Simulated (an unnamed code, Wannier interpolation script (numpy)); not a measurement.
## Turning the moments of 1T MoBrI monolayer

The moments of 1T MoBrI monolayer are set along different axes. Does the Hall vector follow them, and does its size change?

Calculated with the unnamed code; PBE, plane waves, spinors with spin–orbit coupling; Wannier interpolation.

Report form: the programs' logs are mostly left out.

### 1. The structure

The cell holds 3 atoms: 1 Mo, 1 Br and 1 I. Cell: a = 3.890 Å, b = 3.890 Å, c = 16.260 Å, α = 90.0°, β = 90.0°, γ = 120.0°. own sheet built from covalent radii, 13 A of vacuum; start for a relaxation. Vacuum lies along c.

 

### 2. Coarse relaxation

The built sheet is only a guess, so atoms and in-plane cell are relaxed first, cheaply: no spin–orbit coupling and a coarse mesh. The height of the cell is held.

input.yaml

```yaml
crystal:
  lattice:
    - [3.88962, 0.0, 0.0]
    - [-1.94481, 3.36851, 0.0]
    - [0.0, 0.0, 16.26]
  atoms:
    - { symbol: Mo, position: [0.0, 0.0, 0.50650316], spin: 2.0 }
    - { symbol: Br, position: [0.33333333, 0.66666667, 0.59704182] }
    - { symbol: I, position: [0.66666667, 0.33333333, 0.39645503] }
magnetization:
  spin_polarized: true
kpoints:
  mp_grid: { grid: [5, 5, 1] }
scf:
  occupations: { method: fermi_dirac, width: 0.05 }
  max_iter: 100
hamiltonian:
  xc: pbe
relax:
  adjacent_minimum: "off"
  f_tol: 0.05
  max_steps: 40
  cell: { fix: [c, alpha, beta] }
```

Run with:

```console
dft run input.yaml --threads 4 --pin off --max-ram 10240MiB --backend cpu --events-out ev --progress --plain --runs-dir out
```

It took 8.4 s on 4 threads of Arm Neoverse V2, shared host; peak memory 0.5 GiB; 29 s of CPU time.

The steps of the relaxation:

```csv
step,energy less that of the first step (eV),largest force component (eV/Å),pressure (GPa),volume (Å³)
1,0.0000,0.6926,-1.01,213.04
2,-0.0148,0.6082,1.09,211.43
3,-0.0531,0.1957,-0.03,211.51
4,-0.0554,0.1090,0.03,211.51
5,-0.0564,0.0100,0.03,212.05
6*,-0.0563,0.0101,0.03,212.05
```

Relaxation steps marked * repeat the geometry before them on a plane-wave basis chosen anew for their cell, so energy and pressure can jump there.

The run keeps the 6 symmetry operations that it works with, so distortions that break them were not tested.

```csv
cell as run,before,after,change
a (Å),3.890,3.881,-0.2 %
b (Å),3.890,3.881,-0.2 %
```

The atoms that moved most (Å, along periodic axes as changes of fractional coordinates times the final cell, across vacuum about the mean position):

```csv
atom,dx,dy,dz,length
I3,0.000,0.000,0.096,0.096
Mo1,0.000,0.000,-0.054,0.054
Br2,0.000,0.000,-0.042,0.042
```

Final coordinates:

```cif
data_structure
_symmetry_space_group_name_H-M 'P 1'
_symmetry_Int_Tables_number 1
_cell_length_a 3.8805
_cell_length_b 3.8805
_cell_length_c 16.2600
_cell_angle_alpha 90.000
_cell_angle_beta 90.000
_cell_angle_gamma 120.000
_cell_volume 212.05
loop_
_atom_site_label
_atom_site_type_symbol
_atom_site_fract_x
_atom_site_fract_y
_atom_site_fract_z
_atom_site_occupancy
Mo1 Mo 0.00000 0.00000 0.50316 1
Br2 Br 0.33333 0.66667 0.59448 1
I3 I 0.66667 0.33333 0.40237 1
```

### 3. Relaxation

A finer mesh and a tighter force limit carry the relaxation on; a new start also renews the basis for the changed cell.

input.yaml, the sections that differ from step 2:

```yaml
crystal:
  lattice:
    - [3.8805120685, 0.0, 0.0]
    - [-1.9402560342, 3.360622031, 0.0]
    - [0.0, 0.0, 16.26]
  atoms:
    - { symbol: Mo, position: [0.0, 0.0, 0.5031553605], spin: 2.0 }
    - { symbol: Br, position: [0.3333333333, 0.6666666667, 0.5944777054] }
    - { symbol: I, position: [0.6666666667, 0.3333333333, 0.4023669441] }
kpoints:
  mp_grid: { grid: [7, 7, 1] }
relax:
  adjacent_minimum: "off"
  f_tol: 0.01
  max_steps: 60
  cell: { fix: [c, alpha, beta] }
# magnetization, scf, hamiltonian: as in step 2
```

It took 11 s on 4 threads; peak memory 0.51 GiB; 39 s of CPU time.

Step by step:

```csv
step,energy less that of the first step (eV),largest force component (eV/Å),pressure (GPa),volume (Å³)
1,0.0000,0.0728,0.04,212.05
2,-0.0003,0.0487,-0.09,211.64
3,-0.0004,0.0492,0.06,211.52
4,-0.0006,0.0019,0.00,211.66
5*,-0.0006,0.0020,0.00,211.66
```

Relaxation steps marked * repeat the geometry before them on a plane-wave basis chosen anew for their cell, so energy and pressure can jump there.

The run keeps the 6 symmetry operations that it works with, so distortions that break them were not tested.

```csv
cell as run,before,after,change
a (Å),3.881,3.877,-0.1 %
b (Å),3.881,3.877,-0.1 %
```

The atoms that moved most (Å, along periodic axes as changes of fractional coordinates times the final cell, across vacuum about the mean position):

```csv
atom,dx,dy,dz,length
Br2,0.000,0.000,0.011,0.011
Mo1,0.000,0.000,-0.008,0.008
```

The relaxed structure:

```xyz
3
Lattice="3.8770 0.0000 0.0000 -1.9385 3.3576 0.0000 0.0000 0.0000 16.2600" Properties=species:S:1:pos:R:3
Mo    0.0000    0.0000    8.1737
Br    0.0000    2.2384    9.6776
I     1.9385    1.1192    6.5387
```

The relaxations use PAW potentials, the runs below norm-conserving ones.

### 4. SCF on spinors, the unnamed code

Without spin–orbit coupling the anomalous Hall conductivity of a collinear magnet vanishes, so the run uses two-component states. It also sets the energy scale for the windows of the Wannier step. With the coupling on, the direction of the moments lowers the symmetry and decides which components may be finite. A path through the zone is solved too, as a test for the model.

Starting order: parallel moments, majority spin along (0.00, 0.00, 1.00).

input.yaml

```yaml
crystal:
  lattice:
    - [3.8769968771, 0.0, 0.0]
    - [-1.9384984385, 3.357577786, 0.0]
    - [0.0, 0.0, 16.26]
  atoms:
    - { symbol: Mo, position: [0.0, 0.0, 0.5026846394], spin: 2.0, spin_axis: [0.0, 0.0, 1.0] }
    - { symbol: Br, position: [0.3333333333, 0.6666666667, 0.5951797753] }
    - { symbol: I, position: [0.6666666667, 0.3333333333, 0.4021355953] }
kpoints:
  mp_grid: { grid: [6, 6, 1] }
  band_path:
    path:
      - [0.0, 0.0, 0.0]
      - [0.5, 0.0, 0.0]
      - [0.3333333333, 0.3333333333, 0.0]
      - [0.0, 0.0, 0.0]
    npoints: 15
scf:
  occupations: { method: fermi_dirac, width: 0.05 }
  n_extra_bands: 10
  max_iter: 120
hamiltonian:
  xc: pbe
  pseudopotentials: { kind: nc_fr }
magnetization:
  noncollinear: true
  spin_orbit: true
basis:
  ecutwfc: 870.0
output:
  write_bands: true
  eigenvalues: true
checkpoint:
  write: ck
```

Run time: 64 s. Hardware: 4 threads; peak memory 1.9 GiB; 4.2 min of CPU time.

Read from the output:

```yaml
fermi_energy: 1.312 eV
magnetization: 1.993 μB
```

The run ends ferromagnetic, in the typed pattern.

The cutoff lies under the one recommended for these potentials, to save time; total energies need not be converged at it.

### 5. Topological invariants

The run restarts from the converged density, follows the filled states over planes of the zone, and reads parities where the symmetry of the state allows it.

input.yaml, the sections that differ from step 4:

```yaml
kpoints:
  mp_grid: { grid: [6, 6, 1] }
checkpoint:
  read: ck
output:
  topological_invariants: true
# crystal, scf, hamiltonian, magnetization, basis: as in step 4
```

Wall time 61 s (4 threads); peak memory 2.7 GiB.

Planes of the zone:

```csv
normal,place,result
b3,centre,bands touch or are unresolved
```

The lowest 28 bands and the next ones touch, or come too close for this mesh to tell, so no index of the whole zone is read.

### 6. The Wannier set

Hall sums need up to millions of k-points, far too many to solve directly. Wannier functions carry the Hamiltonian from a coarse mesh to any point. States in the frozen window are kept exactly on the mesh, and the wide outer window gives the s and p orbitals states to project on.

Trial orbitals: Mo 5s, Mo 4d, Br 4s, Br 4p, I 5s and I 5p (28 spinor functions). The windows are counted from the Fermi energy of the run before: outer to 10.0 eV above it, frozen to 2.0 eV.

input.yaml, the sections that differ from step 5:

```yaml
checkpoint:
  read: ck
  post_process_only: true
output:
  wannier:
    kmesh: [4, 4, 1]
    projections:
      - { species: Mo, l: s, shell: 5 }
      - { species: Mo, l: d, shell: 4 }
      - { species: Br, l: s, shell: 4 }
      - { species: Br, l: p, shell: 4 }
      - { species: I, l: s, shell: 5 }
      - { species: I, l: p, shell: 5 }
    seedname: w
    disentanglement:
      window: [-15.72, 11.31]
      frozen_window: [-15.72, 3.27]
      conv_tol: 1.0e-07
      mix: 1.0
    minimise: true
    conv_tol: 1.0e-05
    max_iter: 1500
    write_tb: true
    ahc: { kmesh: [16, 16, 1], sigma_tolerance_s_per_cm: 50.0 }
# crystal, kpoints, scf, hamiltonian, magnetization, basis: as in step 5
```

It took 90 s on 4 threads; peak memory 2.3 GiB.

This step gave:

```
gauge-invariant spread                         : 37.49 Å²
total spread                                   : 43.89 Å²
line searches of the spread                    : 53
subspace iterations                            : 89
mean miss of frozen states between mesh points : 0.008249 eV
```

The run warns that some states missed the solver's threshold; the test on the path below shows whether that reached the model.

### 7. Sums over the zone

Now the model is summed over the zone. Several meshes show the convergence; the finer ones use the symmetry of the state to skip equivalent points.

A script picks the subspace from the projections, lowers the spread by a short descent, and takes spin and orbital operators from the orthonormalised projections. Pairs of states closer than 0.02 eV are damped in the spin and orbital sums (the key broadening serves the optics alone). Meshes are rounded to multiples of the Wannier mesh, and the results are averaged over the point group, which imposes its zeros and equalities. The tops of the windows are set anew from the energies on the Wannier mesh. The cell holds 16.3 Å along the normal, vacuum included. Logs give S/cm of that cell; tables and results give the sheet's conductance, and components with a current or field along the normal have no meaning. The axis is that of the majority spin, which the programs print as a positive magnetization.

berry.in

```
seed = w
model = projections
fermi_energy = 1.31228
temperature = 100
threads = 4
electrons = 20
moments = 0.000 0.000 1.371  0.000 0.000 0.043  -0.000 0.000 0.019
meshes = 48 48 1  104 104 1  156 156 1
reduce_mesh = true
outer_window = -15.72 10.87
frozen_window = -15.72 3.52
subspace_iterations = 15
spread_steps = 150
start = atomic
broadening = 0.1
plane = -0.5 -0.5 -0.0  1 0 0  0 1 0
plane_points = 61
node_window = 0.2
node_mesh = 14
tight_binding_limit = true
bands_file = bands.tsv
path = 0 0 0  0.5 0 -0  0.33333333 0.33333333 -0  0 0 0
check_window = 1.5
```

Run with:

```console
python berry.py berry.in
```

Run time: 8.6 s. Hardware: 4 threads; peak memory 0.13 GiB; 21 s of CPU time.

The model follows the run's bands within 1.5 eV of the Fermi energy to 20 meV r.m.s. and 92 meV at worst, inside the 50 and 400 meV that were set as limits.

On the meshes from coarse to fine the Hall conductance at 100 K reads -0.068, -0.080 and -0.079 e²/h. The value is small.

On the meshes from coarse to fine the spin Hall component z:xy at 100 K reads -0.039, -0.044 and -0.043 (hbar/e) e²/h. The value is small.

T = 100 K, mesh [156, 156, 1]. The anomalous Hall conductivity, xy by shift of the Fermi energy, zero at the neutral filling:

```csv
shift of the Fermi energy (eV),"anomalous Hall conductivity, xy (e²/h)"
-1.50,-0.721
-1.40,-0.334
-1.35,-0.068
-1.25,0.111
-1.20,0.117
-1.10,0.064
-1.00,0.031
-0.95,0.047
-0.85,0.732
-0.75,1.37
-0.70,1.04
-0.60,0.162
-0.55,-0.026
-0.45,0.001
-0.35,-0.098
-0.30,-0.144
-0.20,0.545
-0.10,0.423
-0.05,0.061
0.00,-0.079
0.05,-0.146
0.10,-0.172
0.20,-0.175
0.30,-0.135
0.35,-0.068
0.45,-0.056
0.55,-0.544
0.60,-0.923
0.70,-0.447
0.75,-0.753
0.85,-0.756
0.95,-0.246
1.00,-0.005
1.10,-0.332
1.20,0.207
1.25,0.68
1.35,0.388
1.40,0.499
1.50,0.665
```

T = 100 K, mesh [156, 156, 1]. The spin Hall conductivity, z:xy by shift of the Fermi energy, zero at the neutral filling:

```csv
shift of the Fermi energy (eV),"spin Hall conductivity, z:xy ((hbar/e) e²/h)"
-1.50,0.33
-1.40,0.162
-1.35,0.035
-1.25,-0.054
-1.20,-0.057
-1.10,-0.031
-1.00,-0.014
-0.95,-0.023
-0.85,-0.338
-0.75,-0.784
-0.70,-0.535
-0.60,-0.039
-0.55,0.061
-0.45,0.006
-0.35,-0.023
-0.30,-0.061
-0.20,0.21
-0.10,0.192
-0.05,0.029
0.00,-0.043
0.05,-0.079
0.10,-0.094
0.20,-0.097
0.30,-0.078
0.35,-0.047
0.45,-0.047
0.55,-0.269
0.60,-0.562
0.70,-0.531
0.75,-0.478
0.85,-0.482
0.95,-0.091
1.00,0.208
1.10,0.216
1.20,-0.013
1.25,-0.198
1.35,-0.263
1.40,-0.07
1.50,0.121
```

### 8. Self-consistent run, the unnamed code

The moments are set along another axis, and the chain is run anew.

Starting order: parallel moments, majority spin along (1.00, 0.00, 0.00).

input.yaml, the sections that differ from step 6:

```yaml
crystal:
  lattice:
    - [3.8769968771, 0.0, 0.0]
    - [-1.9384984385, 3.357577786, 0.0]
    - [0.0, 0.0, 16.26]
  atoms:
    - { symbol: Mo, position: [0.0, 0.0, 0.5026846394], spin: 2.0, spin_axis: [1.0, 0.0, 0.0] }
    - { symbol: Br, position: [0.3333333333, 0.6666666667, 0.5951797753] }
    - { symbol: I, position: [0.6666666667, 0.3333333333, 0.4021355953] }
kpoints:
  mp_grid: { grid: [6, 6, 1] }
  band_path:
    path:
      - [0.0, 0.0, 0.0]
      - [0.5, 0.0, 0.0]
      - [0.3333333333, 0.3333333333, 0.0]
      - [0.0, 0.0, 0.0]
    npoints: 15
output:
  write_bands: true
  eigenvalues: true
checkpoint:
  write: ck
# scf, hamiltonian, magnetization, basis: as in step 6
```

Run with:

```console
dft run input.yaml --threads 4 --pin off --max-ram 10240MiB --backend cpu --events-out ev --progress --plain --runs-dir out
```

The job ended after 91 s (4 threads; peak memory 2.1 GiB; 6 min of CPU time).

Numbers from this step:

| Quantity | Value |
| --- | --- |
| Fermi energy | 1.314 eV |
| magnetization | 1.991 μB |

The run ends ferromagnetic, in the typed pattern.

### 9. The Wannier set

The Wannier step is made anew for this run.

Trial orbitals: Mo 5s, Mo 4d, Br 4s, Br 4p, I 5s and I 5p (28 spinor functions). The windows are counted from the Fermi energy of the run before: outer to 10.0 eV above it, frozen to 2.0 eV.

input.yaml, the sections that differ from step 8:

```yaml
kpoints:
  mp_grid: { grid: [6, 6, 1] }
checkpoint:
  read: ck
  post_process_only: true
output:
  wannier:
    kmesh: [4, 4, 1]
    projections:
      - { species: Mo, l: s, shell: 5 }
      - { species: Mo, l: d, shell: 4 }
      - { species: Br, l: s, shell: 4 }
      - { species: Br, l: p, shell: 4 }
      - { species: I, l: s, shell: 5 }
      - { species: I, l: p, shell: 5 }
    seedname: w
    disentanglement:
      window: [-15.72, 11.31]
      frozen_window: [-15.72, 3.27]
      conv_tol: 1.0e-07
      mix: 1.0
    minimise: true
    conv_tol: 1.0e-05
    max_iter: 1500
    write_tb: true
    ahc: { kmesh: [16, 16, 1], sigma_tolerance_s_per_cm: 50.0 }
# crystal, scf, hamiltonian, magnetization, basis: as in step 8
```

Wall time 2.4 min (4 threads); peak memory 2.4 GiB; 9.6 min of CPU time.

Numbers from this step:

```
gauge-invariant spread                         : 37.49 Å²
total spread                                   : 43.91 Å²
line searches of the spread                    : 59
subspace iterations                            : 89
mean miss of frozen states between mesh points : 0.008247 eV
```

The run warns that some states missed the solver's threshold; the test on the path below shows whether that reached the model.

### 10. Berry-phase sums

The script again builds its own model from the overlaps and sums it.

berry.in: that of step 7 with these lines changed.

```diff
@@ -2,3 +2,3 @@
 model = projections
-fermi_energy = 1.31228
+fermi_energy = 1.31411
 temperature = 100
@@ -6,3 +6,3 @@
 electrons = 20
-moments = 0.000 0.000 1.371  0.000 0.000 0.043  -0.000 0.000 0.019
+moments = 1.369 -0.000 -0.000  0.044 -0.000 -0.000  0.019 -0.000 -0.000
 meshes = 48 48 1  104 104 1  156 156 1
```

Run with:

```console
python berry.py berry.in
```

Run time: 14 s. Hardware: 4 threads; peak memory 0.13 GiB; 41 s of CPU time.

The model follows the run's bands within 1.5 eV of the Fermi energy to 20 meV r.m.s. and 101 meV at worst, inside the 50 and 400 meV that were set as limits.

The magnetic point group allows no Hall current in the plane, so the Hall and Nernst sums vanish at every filling.

### 11. Trends

```csv
run,"Hall conductance, xy (e²/h)","Nernst conductance, xy (nA/K)","miss along the path near the Fermi energy, r.m.s. (eV)",core-minutes
"spin along (0.00, 0.00, 1.00)",-0.079,0.182,0.0199,11
"spin along (1.00, 0.00, 0.00)",0,0,0.0203,17
```

### 12. Summary of results

| Item | Value |
| --- | --- |
| Hall conductance, xy, spin along (0.00, 0.00, 1.00) | -0.079 e²/h |
| Hall conductance, xy, spin along (1.00, 0.00, 0.00) | 0 e²/h |

**Reading.** The sheet's Hall conductance is -0.079 e²/h with the spin along the normal and 0 e²/h with it in the plane, where the symmetry of this direction forbids it at every filling. The free energy is lowest for spin along (1.00, 0.00, 0.00), by 2.2 meV a cell; on these meshes that difference is a rough guide at best. Only the intrinsic part is computed; wherever there are carriers, scattering adds side-jump and skew parts of either sign. The typed magnetic state was kept; it was not shown to be the lowest, and a real sample may order otherwise. Without a Hubbard U, semilocal functionals describe the d shells of such compounds poorly.

[Logs and program files are shortened in this print: banners, set-up blocks, solver, clock and traceback lines can be left out without a mark of their own.]

[Logs are printed without paths, hosts, clocks, repeated set-up lines and the standing remarks that a program may print on its own settings, such as how far it seeks lower states.]

[Hosts, paths, dates, database ids (printed as entryN), source tags and the programs' standing remarks are cut or masked in the printed files.]

[Where a cell is said to come from a database of computed structures, the database is the Materials Project.]

[Lattice constants of own cells that a recipe calls measured were typed without a cited source.]
